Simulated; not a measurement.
Rows from a G0W0 calculation on Sb (honeycomb multilayer) (G0W0 on PBE, plane waves, PAW; PAW set soft_1; 3×3×1 mesh, 841 empty bands, screening to 65 eV, PAW set soft_1 files), in eV. Spin-orbit coupling is left out.

| row | k | band | start | Σx | Σc at the solution | Vxc |
| --- | --- | --- | --- | --- | --- | --- |
| A | Γ | v1 | -4.511 | -12.300 | 0.427 | -11.941 |
| B | Γ | c1 | -3.112 | -9.033 | -3.729 | -12.824 |
| C | (0.000, 0.333, 0.000) | c1 | -3.758 | -7.311 | -3.237 | -10.467 |
| D | (0.000, 0.333, 0.000) | v1 | -5.105 | -13.801 | 0.938 | -12.780 |
| E | (0.000, 0.333, 0.000) | c2 | -3.339 | -7.396 | -3.420 | -10.843 |
| F | Γ | c2 | -2.748 | -8.838 | -4.002 | -13.113 |

Q: Work out each quasiparticle level and how far it moved.

The quasiparticle equation reads E = start + Σx + Σc(E) − Vxc.

| row | E (eV) | shift (eV) |
| --- | --- | --- |
| A | -4.443 | +0.068 |
| B | -3.050 | +0.063 |
| C | -3.839 | −0.081 |
| D | -5.189 | −0.083 |
| E | -3.312 | +0.027 |
| F | -2.474 | +0.273 |

The gap over the computed points goes from 0.75 eV to 0.60 eV.

Limits: not at the basis limit; coarse mesh for a sheet; no spin-orbit coupling.

Cost of the run (G0W0, PBE, Sb, 6 atoms, k-mesh 3×3×1, cutoff 420 eV, 841 empty bands, screening cutoff 65 eV, contour deformation): 3.9 min of wall time on 4 threads of Arm Neoverse V1, shared host.

[Runs of the session that timed out or met a known fault of the program may be left out.]

[Cells called generated may have been cut or substituted from an entry of the Crystallography Open Database or the Materials Project.]

[Hosts, paths, dates, database ids (printed as entryN), source tags and the programs' standing remarks are cut or masked in the printed files.]
